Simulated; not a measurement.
**One crystal, many levels of theory: Ti2CO2 (MXene monolayer)**

Which level of theory is worth its cost for the gap of Ti2CO2 (MXene monolayer)?

Method: density functionals, hybrids and G0W0, plane waves, PAW.

Report form: the programs' logs are mostly left out.

In doubt: masses and optical values from hybrid runs of this build are listed as unsure (step 6), which bears on the screening that GW takes from such a start.

## Step 1: Starting point

The cell holds 5 atoms: 1 C, 2 Ti and 2 O. Its edges and angles: a = 3.010 Å, b = 3.010 Å, c = 32.100 Å, α = 90.0°, β = 90.0°, γ = 120.0°. It derives from C1O2Ti2. Vacuum lies along c.

Coordinates:

```cif
data_structure
_symmetry_space_group_name_H-M 'P 1'
_symmetry_Int_Tables_number 1
_cell_length_a 3.0103
_cell_length_b 3.0103
_cell_length_c 32.1000
_cell_angle_alpha 90.000
_cell_angle_beta 90.000
_cell_angle_gamma 120.000
_cell_volume 251.91
loop_
_atom_site_label
_atom_site_type_symbol
_atom_site_fract_x
_atom_site_fract_y
_atom_site_fract_z
_atom_site_occupancy
C1 C 0.00000 0.00000 0.50000 1
Ti2 Ti 0.33333 0.66667 0.54054 1
Ti3 Ti 0.66667 0.33333 0.45946 1
O4 O 0.66667 0.33333 0.56901 1
O5 O 0.33333 0.66667 0.43099 1
```

The structure was relaxed with PBE-D3(BJ). At the settings of the band run the largest force is still 0.10 eV/Å. The runs that relaxed it are not among those shown. The Coulomb interaction is cut off across the vacuum.

## Step 2: PBE on the 9×9×1 mesh

Levels along a band path, at the cheap level, show where the edges lie and whether the meshes to come will hold them.

This step: DFT, PBE, plane waves, PAW; PAW set soft_1.

Contents of input.yaml:

```yaml
crystal:
  lattice:
    - [3.0102786334, 0.0, 0.0]
    - [-1.5051393167, 2.606977769, 0.0]
    - [0.0, 0.0, 32.1]
  atoms:
    - { symbol: C, position: [0.0, 0.0, 0.5] }
    - { symbol: Ti, position: [0.3333333333, 0.6666666667, 0.5405404827] }
    - { symbol: Ti, position: [0.6666666667, 0.3333333333, 0.4594595173] }
    - { symbol: O, position: [0.6666666667, 0.3333333333, 0.5690138949] }
    - { symbol: O, position: [0.3333333333, 0.6666666667, 0.4309861051] }
  periodic: [true, true, false]
kpoints:
  mp_grid: { grid: [9, 9, 1] }
  band_path:
    path:
      - [0, 0, 0]
      - [0.5, 0, 0]
      - [0.3333333333333, 0.3333333333333, 0]
      - [0, 0, 0]
    npoints: 10
hamiltonian:
  xc: pbe
  pseudopotentials: { kind: paw, paw: { folder: soft_1 } }
scf:
  occupations: { method: fermi_dirac, width: 0.02 }
  n_extra_bands: 5
output:
  eigenvalues: true
  forces: true
  stress: true
  write_density: true
  write_potential: true
  elf: true
  volumetric_format: npy
```

The run is started by

```console
> dft run input.yaml --threads 3 --pin off --max-ram 92160MiB --backend cuda --events-out ev --progress --plain --runs-dir out --devices 1 --max-vram 13GiB
```

Wall time 13 s (1 × NVIDIA H100 80GB HBM3 (shared by 6 runs) with 3 threads of AMD EPYC 7R13 (Zen 3), shared host); peak memory 0.99 GiB; 7.2 s of CPU time.

This step gave:

- filled bands: 20
- gap: 0.3037 eV
- valence top at: Γ
- conduction bottom at: M
- least direct gap: 0.6600 eV
- cell height: 32.10 Å
- thickness between outer atoms: 4.431 Å
- ionisation potential (top face): 5.834 eV
- electron affinity (top face): 5.530 eV

The gap is indirect, with the least direct gap 0.36 eV higher.

## Step 3: PBE+SOC on the 9×9×1 mesh

Spin-orbit coupling can split or shift the edges; a non-collinear run measures by how much.

This step: DFT, PBE with spin-orbit coupling, plane waves, PAW; PAW set soft_1.

Changes to input.yaml since step 2:

```diff
@@ -15,14 +15,13 @@
   band_path:
-    path:
-      - [0, 0, 0]
-      - [0.5, 0, 0]
-      - [0.3333333333333, 0.3333333333333, 0]
-      - [0, 0, 0]
-    npoints: 10
+    path: [[0.0, 0.0, 0.0], [0.5, 0.0, 0.0], [0.3333333333, 0.3333333333, 0.0]]
+    npoints: 1
 hamiltonian:
   xc: pbe
-  pseudopotentials: { kind: paw, paw: { folder: soft_1 } }
+  pseudopotentials: { kind: paw_fr, paw: { folder: soft_1 } }
 scf:
   occupations: { method: fermi_dirac, width: 0.02 }
-  n_extra_bands: 5
+  n_extra_bands: 10
+magnetization:
+  noncollinear: true
+  spin_orbit: true
 output:
@@ -31,5 +30 @@
   stress: true
-  write_density: true
-  write_potential: true
-  elf: true
-  volumetric_format: npy
```

The job ended after 8.7 s (1 × NVIDIA H100 80GB HBM3 (shared by 6 runs) with 3 threads; peak memory 1 GiB; 13 s of CPU time).

This step gave:

```
gap                             : 0.2951 eV
valence top at                  : Γ
conduction bottom at            : M
least direct gap                : 0.6503 eV
cell height                     : 32.10 Å
thickness between outer atoms   : 4.431 Å
ionisation potential (top face) : 5.825 eV
electron affinity (top face)    : 5.530 eV
```

The gap stands −0.01 eV against PBE.

## Step 4: HSE06 on the 9×9×1 mesh

HSE06 mixes in a quarter of exact exchange at short range. Exchange couples all pairs of k points, which makes a full band path dear, so levels are read on the mesh and at chosen points.

This step: DFT, HSE06, plane waves, PAW; PAW set soft_1.

input.yaml, the sections that differ from step 3:

```yaml
hamiltonian:
  xc: hse06
  pseudopotentials: { kind: paw, paw: { folder: soft_1 } }
scf:
  occupations: { method: fixed }
  n_extra_bands: 5
output:
  eigenvalues: true
# crystal, kpoints: as in step 3
# magnetization: removed
```

It took 39 s on 1 × NVIDIA H100 80GB HBM3 (shared by 6 runs) with 3 threads; peak memory 1.7 GiB; 40 s of CPU time.

This step gave:

* gap: 1.022 eV
* valence top at: Γ
* conduction bottom at: M
* least direct gap: 1.490 eV
* ionisation potential (top face): 6.387 eV
* electron affinity (top face): 5.366 eV

The gap stands +0.72 eV against PBE.

## Step 5: G0W0@PBE, 9×9×1 mesh, 335 empty bands, screening to 70 eV, PAW set soft_1 files

G0W0 replaces the xc potential by the self-energy, built once from these orbitals. Only a window of levels is corrected, while the sums run over the empty bands that the input names. This step takes PAW set soft_1 files.

This step: G0W0 on PBE, plane waves, PAW; PAW set soft_1.

Changes to input.yaml since step 4:

```diff
@@ -14,7 +14,4 @@
   mp_grid: { grid: [9, 9, 1] }
-  band_path:
-    path: [[0.0, 0.0, 0.0], [0.5, 0.0, 0.0], [0.3333333333, 0.3333333333, 0.0]]
-    npoints: 1
 hamiltonian:
-  xc: hse06
+  xc: pbe
   pseudopotentials: { kind: paw, paw: { folder: soft_1 } }
@@ -22,4 +19,8 @@
   occupations: { method: fixed }
-  n_extra_bands: 5
-output:
-  eigenvalues: true
+  convergence: { dr2_threshold: 1.0e-10 }
+gw:
+  n_empty_bands: 335
+  ecut_chi: 70.0
+  qp_bands: [v2, c2]
+  qp_kpoints: band_edges
+  screening: { model: contour_deformation }
```

Elapsed: 43 s, on 1 × NVIDIA H100 80GB HBM3 (shared by 6 runs) with 3 threads; peak memory 1.8 GiB.

Numbers from this step:

| Quantity | Value |
| --- | --- |
| bands summed | 355 |
| plane waves in the screening matrix | 319 |
| G0W0 gap on the mesh | 1.197 eV |
| k of the valence top | 0, 0, 0 |
| k of the conduction bottom | 0, 0.4444, 0 |
| starting gap on the mesh | 0.3199 eV |
| least direct G0W0 gap on the computed points | 1.622 eV |

The gap on the mesh goes from 0.32 eV to 1.20 eV, a correction of +0.88 eV. The program marks an edge row as in doubt. Between the two edge states, bare exchange in place of the xc potential would open the gap by 6.62 eV, and correlation takes back 5.74 eV.

## Step 6: G0W0@HSE06, 9×9×1 mesh, 155 empty bands, screening to 42 eV, PAW set soft_1 files

One-shot GW remembers its start. Another functional's orbitals and levels show by how much. Bands and cutoff are not those of the step before, so part of the change comes from them.

This step: G0W0 on HSE06, plane waves, PAW; PAW set soft_1.

Changes to input.yaml since step 5:

```diff
@@ -15,3 +15,3 @@
 hamiltonian:
-  xc: pbe
+  xc: hse06
   pseudopotentials: { kind: paw, paw: { folder: soft_1 } }
@@ -19,6 +19,5 @@
   occupations: { method: fixed }
-  convergence: { dr2_threshold: 1.0e-10 }
 gw:
-  n_empty_bands: 335
-  ecut_chi: 70.0
+  n_empty_bands: 155
+  ecut_chi: 42
   qp_bands: [v2, c2]
```

Wall time 75 s (1 × NVIDIA H100 80GB HBM3 (shared by 6 runs) with 3 threads); peak memory 2.1 GiB; 95 s of CPU time.

Numbers from this step:

| Property | Result |
| --- | --- |
| bands summed | 175 |
| plane waves in the screening matrix | 171 |
| G0W0 gap on the mesh | 1.343 eV |
| k of the valence top | 0, 0, 0 |
| k of the conduction bottom | 0, 0.4444, 0 |
| starting gap on the mesh | 1.042 eV |
| least direct G0W0 gap on the computed points | 1.919 eV |

Against the run with 9×9×1 mesh, 335 empty bands, screening to 70 eV, PAW set soft_1 files on PBE, the gap moves by +0.15 eV, while the start moved by +0.72 eV.

## Step 7: Gap and cost by level

Times are wall times on 1 × NVIDIA H100 80GB HBM3 (shared by 6 runs) with 3 threads of AMD EPYC 7R13 (Zen 3), shared host, good to a factor of about two. G0W0 rows are gaps on the mesh, lowered by the amount that the mesh misses the start's edges, a rough step that assumes the same correction there, and left as they are where G0W0 moved an edge. Each GW time includes its own self-consistent start, and the row with a band path holds that path's cost.

```tsv
level	mesh	empty bands, cutoff	gap (eV)	least direct gap (eV)	time
PBE	9×9×1	-	0.30	0.66	13 s
PBE+SOC	9×9×1	-	0.30	0.65	8.7 s
HSE06	9×9×1	-	1.02	1.49	39 s
G0W0@PBE	9×9×1	335, 70 eV	1.18	-	43 s
G0W0@HSE06	9×9×1	155, 42 eV	1.32	-	75 s
```

## Step 8: Outcome

```
PBE              : 0.30 eV
PBE+SOC          : 0.30 eV
HSE06            : 1.02 eV
G0W0@PBE         : 1.18 eV (355 bands)
G0W0@HSE06       : 1.32 eV (175 bands)
how G0W0 is read : gap on the mesh, lowered by the amount that the mesh misses the start's edges, a rough step that assumes the same correction there
known limits     : not at the basis limit; coarse mesh for a sheet
```

What this shows: The lowest rung within 0.25 eV of G0W0@PBE is HSE06 (1.02 eV). Of the functionals, HSE06 lies nearest G0W0@PBE (−0.16 eV). The G0W0 values span 0.14 eV over their starting points, which themselves span 0.72 eV; the highest and lowest are at different counts of bands, so the spread is not like for like. Spin-orbit coupling changes the PBE gap by −0.009 eV; only rows marked SOC hold it. The G0W0 rows differ in bands and cutoff, so their differences hold a basis part of either sign. Bands and cutoff are finite, so the gap is not at the basis limit. The miss can reach some tenths of an eV and take either sign; the mesh is an error of its own. The mesh in the plane is coarse for a sheet; gap and any exciton binding can still move on denser ones. The program marks a band-edge row as in doubt, so the gap is less sure than its digits.

[Paths, hosts, dates, memory and timing lines, banners, echoed tables and standing remarks are left out of the program output.]

[Logs are printed without paths, hosts, clocks, repeated set-up lines and the standing remarks that a program may print on its own settings, such as how far it seeks lower states.]

[Runs of the session that timed out or met a known fault of the program may be left out.]

[Cells called generated may have been cut or substituted from an entry of the Crystallography Open Database or the Materials Project.]

[Hosts, paths, dates, database ids (printed as entryN), source tags and the programs' standing remarks are cut or masked in the printed files.]
